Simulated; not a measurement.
# W2CO2 monolayer: the cell at rest, part 2 of 2

Wanted: the relaxed cell of W2CO2 monolayer.

DFT PBE, scalar-relativistic, plane waves, PAW.

So far. Step 2 (A coarse first look): The coarse mesh shows no gap.

### Step 5. Tight relaxation

Phonons need a cell at rest on their own settings, so the relaxation is repeated with tight tolerances on forces and stress, using the mesh and the filling of the phonon run that follows.

The input, input.yaml:

```yaml
crystal:
  lattice:
    - [3.1107646708, 0.0, 0.0]
    - [-1.5553823354, 2.6940012301, 0.0]
    - [0.0, 0.0, 32.6]
  atoms:
    - { symbol: C, position: [0.0, 0.0, 0.3067484663] }
    - { symbol: W, position: [0.3333333333, 0.6666666667, 0.3406677978] }
    - { symbol: W, position: [0.6666666667, 0.3333333333, 0.2728291348] }
    - { symbol: O, position: [0.6666666667, 0.3333333333, 0.3754999673] }
    - { symbol: O, position: [0.3333333333, 0.6666666667, 0.2379969652] }
  periodic: [true, true, false]
kpoints:
  mp_grid: { grid: [18, 18, 1] }
hamiltonian:
  xc: pbe
scf:
  occupations: { method: methfessel_paxton, width: 0.15 }
output:
  forces: true
  stress: true
  eigenvalues: true
  write_density: true
  write_potential: true
  elf: true
  volumetric_format: npy
relax:
  adjacent_minimum: "off"
  f_tol: 0.001
  max_steps: 60
  cell: { stress_2d_tol: 0.002 }
```

The run is started by

```console
> dft run input.yaml --threads 8 --pin off --max-ram 14336MiB --backend cpu --events-out ev --progress --plain --runs-dir out
```

Numbers of over 12 decimals in the logs are rounded to 6 here.

The log of the run:

```text
[...]
Crystal: 5 atoms, lattice volume = 273.201 Å³
Basis set: ecut = 420 eV, 5305 PW (Γ), exchange–correlation on 48×48×450 points (8 copies of the dense FFT grid, shifted against one another)
Bands: 27, of which v1, the nominal top of the filled ones, is band 22 counted from 1 (21 counted from 0)
Symmetry: 12 space group operations
[...]
k-points: 37 of 324
[...]
cell:  # Å, volume = 273.5174 Å³
    - [3.112564, 0, 0]
    - [-1.556282, 2.695560, 0]
    - [0, 0, 32.6]
  atoms:
    - { symbol: C, position: [0, 0, 0.306748] }
    - { symbol: W, position: [0.333333, 0.666667, 0.340626] }
    - { symbol: W, position: [0.666667, 0.333333, 0.272871] }
    - { symbol: O, position: [0.666667, 0.333333, 0.375402] }
    - { symbol: O, position: [0.333333, 0.666667, 0.238095] }
[key lines of the parts left out:]
SCF converged after 10 iterations
Free energy (F): -22154.788474 eV
Fermi energy:    -5.874738 eV
P = ½ c Tr σ = -0.0003 N/m
```

It took 17 s on 8 threads of Arm Neoverse V2, shared host; peak memory 0.93 GiB; 2.2 min of CPU time.

Little changed from the start: no atom moved by 0.005 Å and no cell edge by 0.1 %.

Numbers from this step:

```yaml
area_per_atom: 1.678 Å²
```

ELF in the ac plane at fractional y = 0.333, with atoms of W and O within 0.2 Å of it. It is the smooth field of the valence electrons, not physical close to the nuclei.

Values, 24 rows by 16 columns, each cell a mean:
```
0.00 0.00 0.00 0.00 0.00 0.00 0.00 0.00 0.00 0.00 0.00 0.00 0.00 0.00 0.00 0.00
0.00 0.00 0.00 0.00 0.00 0.00 0.00 0.00 0.00 0.00 0.00 0.00 0.00 0.00 0.00 0.00
0.00 0.00 0.00 0.00 0.00 0.00 0.00 0.00 0.00 0.00 0.00 0.00 0.00 0.00 0.00 0.00
0.00 0.00 0.00 0.00 0.00 0.00 0.00 0.00 0.00 0.00 0.00 0.00 0.00 0.00 0.00 0.00
0.00 0.00 0.00 0.00 0.00 0.00 0.00 0.00 0.00 0.00 0.00 0.00 0.00 0.00 0.00 0.00
0.00 0.00 0.00 0.00 0.00 0.00 0.00 0.00 0.00 0.00 0.00 0.00 0.00 0.00 0.00 0.00
0.00 0.00 0.00 0.00 0.00 0.00 0.00 0.00 0.00 0.00 0.00 0.00 0.00 0.00 0.00 0.00
0.00 0.00 0.00 0.00 0.00 0.00 0.00 0.00 0.00 0.00 0.00 0.00 0.00 0.00 0.00 0.00
0.00 0.00 0.00 0.00 0.00 0.00 0.00 0.00 0.00 0.00 0.00 0.00 0.00 0.00 0.00 0.00
0.00 0.00 0.00 0.00 0.00 0.00 0.00 0.00 0.00 0.00 0.00 0.00 0.00 0.00 0.00 0.00
0.00 0.00 0.00 0.00 0.00 0.00 0.00 0.00 0.00 0.00 0.00 0.00 0.00 0.00 0.00 0.00
0.00 0.00 0.00 0.00 0.00 0.00 0.00 0.00 0.00 0.00 0.00 0.00 0.00 0.00 0.00 0.00
0.00 0.00 0.00 0.00 0.00 0.00 0.00 0.00 0.00 0.00 0.00 0.00 0.00 0.00 0.00 0.00
0.02 0.00 0.00 0.00 0.00 0.01 0.03 0.07 0.10 0.13 0.15 0.15 0.14 0.11 0.08 0.04
0.31 0.11 0.04 0.04 0.08 0.24 0.48 0.65 0.74 0.74 0.69 0.68 0.73 0.75 0.69 0.54
0.21 0.21 0.25 0.26 0.23 0.22 0.27 0.37 0.46 0.49 0.47 0.46 0.49 0.48 0.41 0.30
0.41 0.46 0.48 0.48 0.47 0.42 0.35 0.31 0.30 0.31 0.32 0.32 0.31 0.30 0.31 0.34
0.20 0.25 0.32 0.33 0.27 0.20 0.25 0.46 0.63 0.59 0.45 0.42 0.55 0.64 0.53 0.31
0.35 0.46 0.51 0.52 0.48 0.39 0.26 0.16 0.10 0.10 0.12 0.12 0.11 0.09 0.12 0.21
0.03 0.05 0.06 0.06 0.05 0.04 0.02 0.01 0.01 0.00 0.00 0.00 0.00 0.00 0.01 0.02
0.00 0.00 0.00 0.00 0.00 0.00 0.00 0.00 0.00 0.00 0.00 0.00 0.00 0.00 0.00 0.00
0.00 0.00 0.00 0.00 0.00 0.00 0.00 0.00 0.00 0.00 0.00 0.00 0.00 0.00 0.00 0.00
0.00 0.00 0.00 0.00 0.00 0.00 0.00 0.00 0.00 0.00 0.00 0.00 0.00 0.00 0.00 0.00
0.00 0.00 0.00 0.00 0.00 0.00 0.00 0.00 0.00 0.00 0.00 0.00 0.00 0.00 0.00 0.00
```
Columns run along a (3.1 Å), rows up along c (32.6 Å). Atoms in or near the plane, at fractional coordinates: W at (0.67, 0.27), O at (0.67, 0.38).

Valence density in the ac plane at fractional y = 0.333, with atoms of W and O within 0.2 Å of it. It is the smooth field of the valence electrons, not physical close to the nuclei.

Values in e/Å³, 24 rows by 16 columns, each cell a mean:
```
0.0 0.0 0.0 0.0 0.0 0.0 0.0 0.0 0.0 0.0 0.0 0.0 0.0 0.0 0.0 0.0
0.0 0.0 0.0 0.0 0.0 0.0 0.0 0.0 0.0 0.0 0.0 0.0 0.0 0.0 0.0 0.0
0.0 0.0 0.0 0.0 0.0 0.0 0.0 0.0 0.0 0.0 0.0 0.0 0.0 0.0 0.0 0.0
0.0 0.0 0.0 0.0 0.0 0.0 0.0 0.0 0.0 0.0 0.0 0.0 0.0 0.0 0.0 0.0
0.0 0.0 0.0 0.0 0.0 0.0 0.0 0.0 0.0 0.0 0.0 0.0 0.0 0.0 0.0 0.0
0.0 0.0 0.0 0.0 0.0 0.0 0.0 0.0 0.0 0.0 0.0 0.0 0.0 0.0 0.0 0.0
0.0 0.0 0.0 0.0 0.0 0.0 0.0 0.0 0.0 0.0 0.0 0.0 0.0 0.0 0.0 0.0
0.0 0.0 0.0 0.0 0.0 0.0 0.0 0.0 0.0 0.0 0.0 0.0 0.0 0.0 0.0 0.0
0.0 0.0 0.0 0.0 0.0 0.0 0.0 0.0 0.0 0.0 0.0 0.0 0.0 0.0 0.0 0.0
0.0 0.0 0.0 0.0 0.0 0.0 0.0 0.0 0.0 0.0 0.0 0.0 0.0 0.0 0.0 0.0
0.0 0.0 0.0 0.0 0.0 0.0 0.0 0.0 0.0 0.0 0.0 0.0 0.0 0.0 0.0 0.0
0.0 0.0 0.0 0.0 0.0 0.0 0.0 0.0 0.0 0.0 0.0 0.0 0.0 0.0 0.0 0.0
0.0 0.0 0.0 0.0 0.0 0.0 0.0 0.0 0.0 0.0 0.0 0.0 0.0 0.0 0.0 0.0
0.0 0.0 0.0 0.0 0.0 0.0 0.0 0.0 0.0 0.0 0.0 0.0 0.0 0.0 0.0 0.0
0.1 0.1 0.1 0.1 0.1 0.1 0.2 0.5 1.1 2.2 3.1 3.2 2.5 1.5 0.7 0.3
0.5 0.6 0.7 0.7 0.6 0.5 0.5 0.6 0.9 1.4 1.9 2.0 1.6 1.1 0.6 0.5
0.5 0.6 0.7 0.7 0.6 0.6 0.5 0.5 0.6 0.8 1.0 1.0 0.9 0.7 0.5 0.5
0.5 0.4 0.3 0.3 0.4 0.4 0.7 1.7 3.1 4.2 4.3 4.3 4.4 3.6 2.1 1.0
0.2 0.2 0.3 0.3 0.3 0.2 0.2 0.1 0.1 0.2 0.2 0.2 0.2 0.1 0.1 0.2
0.0 0.0 0.0 0.0 0.0 0.0 0.0 0.0 0.0 0.0 0.0 0.0 0.0 0.0 0.0 0.0
0.0 0.0 0.0 0.0 0.0 0.0 0.0 0.0 0.0 0.0 0.0 0.0 0.0 0.0 0.0 0.0
0.0 0.0 0.0 0.0 0.0 0.0 0.0 0.0 0.0 0.0 0.0 0.0 0.0 0.0 0.0 0.0
0.0 0.0 0.0 0.0 0.0 0.0 0.0 0.0 0.0 0.0 0.0 0.0 0.0 0.0 0.0 0.0
0.0 0.0 0.0 0.0 0.0 0.0 0.0 0.0 0.0 0.0 0.0 0.0 0.0 0.0 0.0 0.0
```
Columns run along a (3.1 Å), rows up along c (32.6 Å). Atoms in or near the plane, at fractional coordinates: W at (0.67, 0.27), O at (0.67, 0.38).

Electrostatic potential energy in the ac plane at fractional y = 0.333, with atoms of W and O within 0.2 Å of it. With pseudopotentials it is smooth inside the atoms' cores, unlike the true potential.

Values in eV, 24 rows by 16 columns, each cell a mean:
```
  0   0   0   0   0   0   0   0   0   0   0   0   0   0   0   0
  0   0   0   0   0   0   0   0   0   0   0   0   0   0   0   0
  0   0   0   0   0   0   0   0   0   0   0   0   0   0   0   0
  0   0   0   0   0   0   0   0   0   0   0   0   0   0   0   0
  0   0   0   0   0   0   0   0   0   0   0   0   0   0   0   0
  0   0   0   0   0   0   0   0   0   0   0   0   0   0   0   0
  0   0   0   0   0   0   0   0   0   0   0   0   0   0   0   0
  0   0   0   0   0   0   0   0   0   0   0   0   0   0   0   0
  0   0   0   0   0   0   0   0   0   0   0   0   0   0   0   0
  0   0   0   0   0   0   0   0   0   0   0   0   0   0   0   0
  0   0   0   0   0   0   0   0   0   0   0   0   0   0   0   0
  0   0   0   0   0   0   0   0   0   0   0   0   0   0   0   0
  0   0   0   0   0   0   0   0   0   0   0   0   0   0   0   0
  0   0   0   0   0   0   0   0   0   0   0   0   0   0   0   0
 -3  -2  -3  -3  -3  -3  -2  -6 -15 -19 -21 -21 -20 -17  -8  -3
-15 -19 -22 -23 -21 -17 -13 -12 -15 -18 -19 -19 -18 -16 -12 -12
-12 -13 -14 -14 -13 -12 -12 -14 -16 -18 -18 -19 -18 -17 -15 -12
-16 -10  -8  -8  -9 -14 -23 -34 -36 -37 -37 -37 -37 -37 -35 -28
 -3  -3  -3  -3  -3  -3  -4  -5  -6  -8  -9  -9  -8  -7  -5  -4
  0   0   0   0   0   0   0   0   0   0   0   0   0   0   0   0
  0   0   0   0   0   0   0   0   0   0   0   0   0   0   0   0
  0   0   0   0   0   0   0   0   0   0   0   0   0   0   0   0
  0   0   0   0   0   0   0   0   0   0   0   0   0   0   0   0
  0   0   0   0   0   0   0   0   0   0   0   0   0   0   0   0
```
Columns run along a (3.1 Å; values clipped at the 3rd and 97th percentile), rows up along c (32.6 Å). Atoms in or near the plane, at fractional coordinates: W at (0.67, 0.27), O at (0.67, 0.38).

The largest force component left is 0.090 meV/Å, within the tolerances set.

### Step 6. Summary of results

| Quantity | Value |
| --- | --- |
| space group after relaxation (within 0.01 Å) | P-3m1 |
| lattice constant a | 3.113 Å |
| lattice constant b | 3.113 Å |
| area per atom | 1.68 Å² |

**Reading.** The largest force component left is 0.090 meV/Å, within the tolerances set. The relaxation keeps the symmetry of its start, so it says nothing on stability against lower symmetry. Spin-orbit coupling is left out, which can matter for the heavy elements here. The starting cell was built on a prototype and not taken from a measurement.

[Logs are printed without paths, hosts, clocks, repeated set-up lines and the standing remarks that a program may print on its own settings, such as how far it seeks lower states.]

[Hosts, paths, dates, database ids (printed as entryN), source tags and the programs' standing remarks are cut or masked in the printed files.]
